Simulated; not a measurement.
## What other settings do to the phonons of CsPt (built on the sites of a database entry of LiPt)

Aim: a phonon run on CsPt (built on the sites of a database entry of LiPt) at the usual settings, then tests of other inputs against it.

Program: an electronic-structure code. Level of theory: DFT PBEsol, scalar-relativistic, plane waves, norm-conserving pseudopotentials. Results are calculated unless marked as measured.

The structure was built from a prototype and need not be the compound's stable phase.

**1. The structure**

It takes space group P-6m2 (No. 187, hexagonal). Conventional cell: a = 3.286 Å, b = 3.286 Å, c = 5.483 Å, α = 90.00°, β = 90.00°, γ = 120.00°. Nearest to Cs lie 6 Cs at 3.29 Å and 6 Pt at 3.33 Å. Nearest to Pt lie 6 Pt at 3.29 Å and 6 Cs at 3.33 Å. Farther neighbours are not listed.

**2. Linear response at the zone centre**

The cell comes from relaxations at this level that are not shown. The zone centre comes first: it holds the modes that light can see, as far as symmetry allows. No field response is asked, since the mesh shows no gap.

input.yaml reads:

```yaml
crystal:
  lattice:
    - [3.2864672473, 0.0, 0.0]
    - [-1.6432336237, 2.8461641249, 0.0]
    - [0.0, 0.0, 5.4825948041]
  atoms:
    - { symbol: Cs, position: [0.0, 0.0, 0.5] }
    - { symbol: Pt, position: [0.6666666667, 0.3333333333, 0.0] }
kpoints:
  mp_grid: { grid: [15, 15, 8] }
hamiltonian:
  xc: pbesol
  pseudopotentials: { kind: nc }
scf:
  occupations: { method: methfessel_paxton, width: 0.2 }
output:
  eigenvalues: true
phonons:
  method: dfpt
```

On the command line:

```
$ dft run input.yaml --threads 8 --pin off --max-ram 14336MiB --backend cpu --events-out ev --progress --plain --runs-dir out
```

Numbers of over 12 decimals in the logs are rounded to 6 here.

Log:

```text
zone centre: on kpoints.mp_grid the ground state, and the responses unless they are solved on pairs of k-points, stand on 320 of the mesh's 1800 k-points, reduced under 4 symmetry operations, with k and −k counted as one. Each operation leaves every solved displacement unchanged or reverses it
Engine: dft, x86_64-unknown-linux-gnu
Pseudopotentials: kind: nc
Pseudopotential: Cs, nc, valence charge 9, recommended cutoff 680.284656 eV (normal), Cs.nc.paw (PseudoDojo's, or run here from an input of PseudoDojo's: the run reads no file of this project's for it)
Pseudopotential: Pt, nc, valence charge 18, recommended cutoff 1142.878222 eV (normal), Pt.nc.paw (PseudoDojo's, or run here from an input of PseudoDojo's: the run reads no file of this project's for it)
Functional definition: PBEsol
  exchange = pbesol_x
  correlation = pbesol_c
Crystal: 2 atoms, lattice volume = 51.283 Å³
Basis set: ecut = 1142.878222 eV, 4489 PW (Γ), exchange–correlation on 80×80×128 points (8 copies of the dense FFT grid, shifted against one another)
Bands: 18, of which v1, the nominal top of the filled ones, is band 14 counted from 1 (13 counted from 0)
Symmetry: 12 space group operations
k-points: 320 of 1800 (irreducible under 4 space group operations, time reversal used)
Non-local potential: Cs, projectors of the file, l = 0: 2, l = 1: 2, l = 2: 2, l = 3: 2
Non-local potential: Pt, projectors of the file, l = 0: 2, l = 1: 2, l = 2: 2, l = 3: 2
Initial density: superposition of atomic densities (chi_scale 0.1, normalization cell, long waves kept (reshape's long-wave potential 0.00 eV rms))
Initial wavefunctions: pseudopotential atomic-orbital guess
Functional: x = pbesol(κ = 0.804, μ = 0.123457), c = pbesol(β = 0.046)
SCF iter   1: F=—  HF=-4195.482620 eV  |F-HF|=—  |Δ(HF+E_count)|=         —  Δρ=2.58e-1  dr2=9.56e1  ethr=3.10e-3  ⟨swp⟩=9.9  Hψ=43720  notcnv=0
preconditioner: auto → Kerker (q_TF=auto, 2.452 Å⁻¹)  [metal: Δε(μ)=0.003 eV  Ē_g=7.849 eV  σ=0.200 eV  W_gap=0.01  n_scr=10 (ndim 8)  ℏωp=21.4 eV  f_vac=0.000  D(μ)=6.11/eV (n_scr^D=98)]
SCF iter   2: F=—  HF=-4188.447442 eV  |F-HF|=—  |Δ(HF+E_count)|=    7.04e0  S|Δr|=    0.00e0  Δρ=9.72e-2  dr2=4.95e0  ethr=3.10e-3  ⟨swp⟩=4.9  Hψ=20935  notcnv=0  defer=2
SCF iter   3: F=—  HF=-4187.314638 eV  |F-HF|=—  |Δ(HF+E_count)|=    1.13e0  S|Δr|=    0.00e0  Δρ=2.93e-2  dr2=4.06e-1  ethr=3.10e-3  ⟨swp⟩=2.1  Hψ=11924  notcnv=0  defer=79
SCF iter   4: F=—  HF=-4187.214845 eV  |F-HF|=—  |Δ(HF+E_count)|=   9.98e-2  S|Δr|=    0.00e0  Δρ=7.58e-3  dr2=1.00e-1  ethr=1.50e-3  ⟨swp⟩=2.0  Hψ=10641  notcnv=0  defer=67
SCF iter   5: F=—  HF=-4187.197839 eV  |F-HF|=—  |Δ(HF+E_count)|=   1.70e-2  S|Δr|=    0.00e0  Δρ=3.58e-3  dr2=3.29e-2  ethr=3.71e-4  ⟨swp⟩=1.0  Hψ=5781  notcnv=0  defer=67
SCF iter   6: F=—  HF=-4187.192529 eV  |F-HF|=—  |Δ(HF+E_count)|=   5.31e-3  S|Δr|=    0.00e0  Δρ=2.54e-3  dr2=1.48e-2  ethr=1.22e-4  ⟨swp⟩=1.0  Hψ=6638  notcnv=0  defer=67
SCF iter   7: F=—  HF=-4187.189872 eV  |F-HF|=—  |Δ(HF+E_count)|=   2.66e-3  S|Δr|=    0.00e0  Δρ=1.55e-3  dr2=5.08e-3  ethr=5.48e-5  ⟨swp⟩=1.0  Hψ=5810  notcnv=0  defer=67
SCF iter   8: F=—  HF=-4187.189110 eV  |F-HF|=—  |Δ(HF+E_count)|=   7.62e-4  S|Δr|=    0.00e0  Δρ=9.32e-4  dr2=1.84e-3  ethr=1.88e-5  ⟨swp⟩=1.1  Hψ=6109  notcnv=0  defer=67
SCF iter   9: F=—  HF=-4187.188714 eV  |F-HF|=—  |Δ(HF+E_count)|=   3.96e-4  S|Δr|=    0.00e0  Δρ=2.26e-4  dr2=1.16e-4  ethr=6.80e-6  ⟨swp⟩=2.2  Hψ=7260  notcnv=0  defer=67
SCF iter  10: F=—  HF=-4187.188699 eV  |F-HF|=—  |Δ(HF+E_count)|=   1.47e-5  S|Δr|=    0.00e0  Δρ=4.49e-5  dr2=7.09e-7  ethr=4.29e-7  ⟨swp⟩=2.3  Hψ=8953  notcnv=0  defer=67
SCF iter  11: F=—  HF=-4187.188879 eV  |F-HF|=—  |Δ(HF+E_count)|=   1.80e-4  S|Δr|=    0.00e0  Δρ=1.70e-5  dr2=5.65e-8  ethr=2.62e-9  ⟨swp⟩=2.4  Hψ=10476  notcnv=0  defer=67
SCF iter  12: F=—  HF=-4187.188879 eV  |F-HF|=—  |Δ(HF+E_count)|=   1.65e-8  S|Δr|=    0.00e0  Δρ=3.89e-6  dr2=3.14e-9  ethr=2.09e-10  ⟨swp⟩=2.4  Hψ=9772  notcnv=0  defer=67
SCF iter  13: F=—  HF=-4187.188879 eV  |F-HF|=—  |Δ(HF+E_count)|=  6.89e-10  S|Δr|=    0.00e0  Δρ=7.54e-7  dr2=3.02e-10  ethr=1.16e-11  ⟨swp⟩=2.1  Hψ=8857  notcnv=0  defer=67
SCF iter  14: F=—  HF=-4187.188879 eV  |F-HF|=—  |Δ(HF+E_count)|=  8.19e-12  S|Δr|=    0.00e0  Δρ=2.61e-7  dr2=1.60e-11  ethr=1.12e-12  ⟨swp⟩=2.5  Hψ=10157  notcnv=0  defer=67
SCF iter  15: F=-4187.188879 eV  HF=-4187.188879 eV  |F-HF|=0.00e0  |Δ(HF+E_count)|=  4.55e-12  S|Δr|=    0.00e0  Δρ=6.92e-8  dr2=1.82e-12  ethr=1.00e-12  ⟨swp⟩=9.5  Hψ=35742  notcnv=0
SCF 1 converged in 15 iterations: F = -4187.188879 eV  dr2 = 1.82e-12
DFPT response loops at Γ: preconditioner auto → Kerker (q_TF=auto, 2.452 Å⁻¹) (partly filled bands, converged f_vac=0.000); β = 1.00, the filter's whole step (`scf.mixing.beta` (0.50) is not read by the response loops under this deck's `scf.mixing.preconditioner`; to damp them name `kerker` or `kerker_dos`, under which they read `scf.mixing.beta`, and type it under 1.00, their step now; both keys bind the ground state too); Broyden in place of MSR1
SCF converged after 15 iterations
Stability not checked: this state was not tested for a lower state beside it, because cold or Methfessel-Paxton smearing, or corrected tetrahedra, fill the levels in a way that the test cannot read (fill_not_monotonic; see scf.lower_state_search)
Free energy (F): -4187.188879 eV
Harris-Foulkes:  -4187.188879 eV  (|F-HF|=0.00e0)
Internal energy: -4187.185239 eV  (E = F + TS)
E sigma→0 (E₀):  -4187.187969 eV
Entropy (-TS):   -0.003640 eV (-1.820 meV/atom)
Fermi energy:    12.979091 eV
--- Per-component energies (eV) ---
  E_band       = -273.171507
  E_kinetic    = 1161.041393
  E_local      = -3148.978166  (includes V_loc(G=0)·N_el)
  E_nonlocal   = 305.301417
  E_hartree    = 1000.407381
  E_xc         = -830.619591
  E_vxc        = -591.350876  (∫ρ·V_xc dr)
  E_ewald      = -2674.337673
  E_smearing   = -0.003640  (= −TS)
  E_closure    = -0.000000  (closes the sum)
  Σ components = -4187.188879   (vs F -4187.188879, Δ=0.00e0)
--- Band table (eV; the first three rows and the last of 320) ---
  k-point 0: bands = [... 10 lower, 11.3265, 11.3265, 12.0567, 12.0567, 15.7446, 18.0666, 18.1800, 18.1800]
  k-point 1: bands = [... 10 lower, 11.3190, 11.3190, 12.0608, 12.0608, 15.7108, 17.5580, 18.2168, 18.2168]
  k-point 2: bands = [... 10 lower, 11.3019, 11.3019, 12.0694, 12.0694, 15.5675, 16.4471, 18.3121, 18.3121]
  k-point 319: bands = [... 10 lower, 10.9995, 11.5080, 11.6695, 13.6058, 16.5341, 16.5533, 18.2399, 18.5431]
--- Phonons (Γ-DFPT): 4 representative perturbations + reference, on 320 of 1800 k-points (Σ response iterations 12) ---
  k mesh reduced under 4 symmetry operations, with k and −k counted as one. Each operation leaves every solved displacement unchanged or reverses it
  ASR residual: 2.349e-4 → 0.000e0 eV/Å²; symmetrization residual: 2.716e-5 eV/Å²
  ASR residual per site (eV/Å²): 8.08e-5 2.35e-4
  Γ frequencies (cm⁻¹): 0.00 0.00 0.00 25.32 25.32 102.66
  non-analytic LO–TO correction: not included (Born effective charges unavailable; polar crystals: no LO–TO splitting at Γ)
```

It took 47 s on 8 threads of AMD EPYC 7R43, shared host; peak memory 4 GiB; 5.9 min of CPU time.

Reading the cycles: dr2 is the Hartree energy of the density residual (eV), the measure of convergence; HF is the Harris–Foulkes estimate of the energy, which meets the free energy F at convergence.

This step gave:

```
volume per atom                                         : 25.64 Å³
gap on the k-mesh                                       : 0 eV
sum-rule residual before enforcement                    : 2.35e-4 eV/Å²
point group                                             : -6m2
highest optical mode at the zone centre (no LO-TO term) : 102.7 cm⁻¹
lowest optical zone-centre mode                         : 25.32 cm⁻¹
```

Patterns of degenerate modes are one choice out of their space. The modes at Γ (shares of kinetic energy by element, %):

| mode | frequency (cm⁻¹) | symmetry | Cs % | Pt % |
| --- | --- | --- | --- | --- |
| 1 | 0.0 | acoustic | 41 | 59 |
| 2 | 0.0 | acoustic | 41 | 59 |
| 3 | 0.0 | acoustic | 41 | 59 |
| 4 | 25.3 | E' | 59 | 41 |
| 5 | 25.3 | E' | 59 | 41 |
| 6 | 102.7 | A2'' | 59 | 41 |

Displacements in mode 4 (25.3 cm⁻¹), the largest set to 1:
```
Cs1 -0.09  1.00  0.00
Pt2  0.06 -0.68  0.00
```

Displacements in mode 6 (102.7 cm⁻¹), the largest set to 1:
```
Cs1  0.00  0.00  1.00
Pt2  0.00  0.00 -0.68
```

Before it was imposed, the acoustic sum rule was missed by 2.3e-4 eV/Å². Small misses are needed for a sound result but don't prove that mesh and cutoff are converged. The lowest optical mode is real, 25.3 cm⁻¹.

**3. The dispersion**

Stability and thermal properties need the whole zone. Linear response on a 3×3×2 q mesh gives force constants as far as a supercell of that size would.

input.yaml, the sections that differ from step 2:

```yaml
phonons:
  method: dfpt
  qmesh: [3, 3, 2]
  temperatures: { t_max: 1000, t_step: 50 }
  qpath:
    path:
      - [[0.0, 0.0, 0.0], [0.5, 0.0, 0.0], [0.33333333, 0.33333333, 0.0], [0.0, 0.0, 0.0], [0.0, 0.0, 0.5], [0.5, 0.0, 0.5], [0.33333333, 0.33333333, 0.5], [0.0, 0.0, 0.5]]
      - [[0.5, 0.0, 0.5], [0.5, 0.0, 0.0]]
      - [[0.33333333, 0.33333333, 0.5], [0.33333333, 0.33333333, 0.0]]
    npoints: 10
# crystal, kpoints, hamiltonian, scf, output: as in step 2
```

Log:

```text
[...]
Crystal: 2 atoms, lattice volume = 51.283 Å³
Basis set: ecut = 1142.878222 eV, 4489 PW (Γ), exchange–correlation on 80×80×128 points (8 copies of the dense FFT grid, shifted against one another)
Bands: 18, of which v1, the nominal top of the filled ones, is band 14 counted from 1 (13 counted from 0)
Symmetry: 12 space group operations
k-points: 135 of 1800 (time reversal used)
[...]
SCF iter   1: F=—  HF=-4195.482574 eV  |F-HF|=—  |Δ(HF+E_count)|=         —  Δρ=2.58e-1  dr2=9.56e1  ethr=3.10e-3  ⟨swp⟩=9.8  Hψ=18378  notcnv=0
[...]
SCF iter  15: F=-4187.188879 eV  HF=-4187.188879 eV  |F-HF|=1.82e-12  |Δ(HF+E_count)|=  2.73e-12  S|Δr|=    0.00e0  Δρ=8.85e-8  dr2=2.30e-12  ethr=1.00e-12  ⟨swp⟩=9.6  Hψ=15051  notcnv=0
SCF 1 converged in 15 iterations: F = -4187.188879 eV  dr2 = 2.30e-12
phonons: the bands overlap, so this run is a metal and interpolates without the dipole-dipole term. If the crystal is really an insulator or semiconductor, its LO-TO splitting is missing
NSCF: frozen V_eff on 135 k-points
WARN: eigensolver did not converge (k=26): 1 band(s) unlocked after 2 eigensolves, warm-restarted (20 sweeps on the last) at ethr=1.08e-12 eV (storage-precision floor; scheduled 1.00e-12 eV) (lowest unlocked band 17, counted from 0; max residual 2.58e-5 eV among the unlocked bands, 2.58e-5 eV over every band; other slots of this pass that fall short are told together in one closing line; warning suppressed until the next SCF loop or pass starts)
WARN: eigensolver did not converge in 2 slots of this pass, the one above among them; of largest residual over every band (k=55): 1 band(s) unlocked (lowest unlocked band 17, counted from 0; max residual 2.56e-4 eV among the unlocked bands, 2.56e-4 eV over every band); of lowest unlocked band (k=26): band 17
[...]
DFPT response loops at q = (0, 0, 0) (fractional): preconditioner auto → Kerker (q_TF=auto, 2.452 Å⁻¹) (partly filled bands, converged f_vac=0.000); β = 1.00, the filter's whole step (`scf.mixing.beta` (0.50) is not read by the response loops under this deck's `scf.mixing.preconditioner`; to damp them name `kerker` or `kerker_dos`, under which they read `scf.mixing.beta`, and type it under 1.00, their step now; both keys bind the ground state too); Broyden in place of MSR1
[...]
SCF converged after 15 iterations
[...]
Free energy (F): -4187.188879 eV
[...]
Internal energy: -4187.185239 eV  (E = F + TS)
E sigma→0 (E₀):  -4187.187969 eV
Entropy (-TS):   -0.003640 eV (-1.820 meV/atom)
Fermi energy:    12.979091 eV
[...]
--- Band table (eV; the first three rows and the last of 135) ---
  k-point 0: bands = [... 10 lower, 11.3265, 11.3265, 12.0567, 12.0567, 15.7446, 18.0666, 18.1800, 18.1800]
  k-point 1: bands = [... 10 lower, 11.3190, 11.3190, 12.0608, 12.0608, 15.7108, 17.5580, 18.2168, 18.2168]
  k-point 2: bands = [... 10 lower, 11.3019, 11.3019, 12.0694, 12.0694, 15.5675, 16.4471, 18.3121, 18.3121]
  k-point 134: bands = [... 10 lower, 11.0368, 11.2518, 11.5036, 14.2339, 15.0895, 18.6666, 19.0034, 19.4232]
--- Phonons (Γ-DFPT): 4 representative perturbations + reference (Σ response iterations 8) ---
  ASR residual: 3.525e-4 → 0.000e0 eV/Å²; symmetrization residual: 8.669e-6 eV/Å²
  ASR residual per site (eV/Å²): 8.40e-5 3.53e-4
  Γ frequencies (cm⁻¹): 0.00 0.00 0.00 25.32 25.32 102.66
--- Phonons (arbitrary-q DFPT): 6 irreducible q on the 3×3×2 mesh ---
  q = [0.0000, 0.0000, 0.0000] (star 1, of the zone-centre solve; hermiticity 5.66e-6, symmetrization 3.35e-11): -0.00 -0.00 0.00 25.32 25.32 102.66
  q = [0.0000, 0.0000, -0.5000] (star 1, 4 solved perturbations in 910 linear systems a pass and spin channel, the states on 320 of 1800 k-point pairs; hermiticity 2.23e-8, symmetrization 1.12e-8, the responses' own estimated error 5.0e-4 eV/Å²): 15.97 15.97 22.23 22.23 81.57 93.15
  q = [0.0000, 0.3333, 0.0000] (star 6, 6 solved perturbations on 600 of 1800 k-point pairs; hermiticity 2.87e-6, symmetrization 4.83e-10, the responses' own estimated error 5.1e-4 eV/Å²): -65.50 -36.06 12.63 81.96 91.61 156.60
[...]
sum rule: each row above includes the acoustic sum rule's correction from the zone centre's row sums; it moved no ω² by more than (0.70 cm⁻¹)²
  mesh force constants: q→R imaginary residual 2.09e-16; ASR residual 3.525e-4 → 0.000e0 eV/Å²; symmetrization residual 6.217e-15 eV/Å²
  interpolated dispersion: 93 rows × 6 modes
  density of states and harmonic sums: on the 24×24×12 q-mesh, interpolated from the force constants of a 3×3×2 supercell (no non-analytic term)
  largest difference from the sums on the solved wave vectors: F 1.70e-2 eV, S 2.04e-5 and C_V 1.88e-6 eV/K
  zero-point energy: 0.022479 eV/cell   skipped modes (ω ≤ 0): 858, of them read as no rigid motion or as one in doubt: 855 (2.033e0 modes/cell left out, lowest -85.02 cm⁻¹)   left out of the sums: 3.39e-1 of the cell's modes: C_V's classical limit lies that fraction below 3 k_B per atom; for a crystal, a wire or a layer, F and S can be off by more, and a phonons.interpolated_qmesh denser along its periods is the remedy for the sampling
```

Wall time 5 min (8 threads); peak memory 4.4 GiB.

Numbers from this step:

```
sum-rule residual before enforcement                    : 3.53e-4 eV/Å²
lowest frequency on the path                            : -85.02 cm⁻¹
highest frequency on the path or at a solved wavevector : 180.3 cm⁻¹
lowest mode on the q mesh (acoustic modes at Γ apart)   : -81.3 cm⁻¹
```

Frequencies (cm⁻¹) solved at each irreducible wavevector; negative means imaginary. Frequencies by wavevector, by row:

| q in reciprocal lattice units | star | mode 1 | mode 2 | mode 3 | mode 4 | mode 5 | mode 6 |
| --- | --- | --- | --- | --- | --- | --- | --- |
| 0 0 0 | 1 | 0 | 0 | 0 | 25.3 | 25.3 | 102.7 |
| 0 0 -0.5 | 1 | 16 | 16 | 22.2 | 22.2 | 81.6 | 93.2 |
| 0 0.3333 0 | 6 | -65.5 | -36.1 | 12.6 | 82 | 91.6 | 156.6 |
| 0 0.3333 -0.5 | 6 | -72.4 | -35 | 61.9 | 80.9 | 83.7 | 156.2 |
| 0.3333 0.3333 0 | 2 | -71.2 | -67.9 | -23 | 88.7 | 149.5 | 154 |
| 0.3333 0.3333 -0.5 | 2 | -81.3 | -69.1 | 43.4 | 86.7 | 149.6 | 154 |

Symmetry leaves 6 wavevectors to solve. The lowest mode among them, the acoustic zeros apart, lies at q = (0.333, 0.333, -0.5) and is imaginary, 81.3i cm⁻¹, so the energy falls along it. Between them the interpolated path dips to 85i cm⁻¹.

[end of part 1 of 2]

[Logs are printed without paths, hosts, clocks, repeated set-up lines and the standing remarks that a program may print on its own settings, such as how far it seeks lower states.]

[Hosts, paths, dates, database ids (printed as entryN), source tags and the programs' standing remarks are cut or masked in the printed files.]
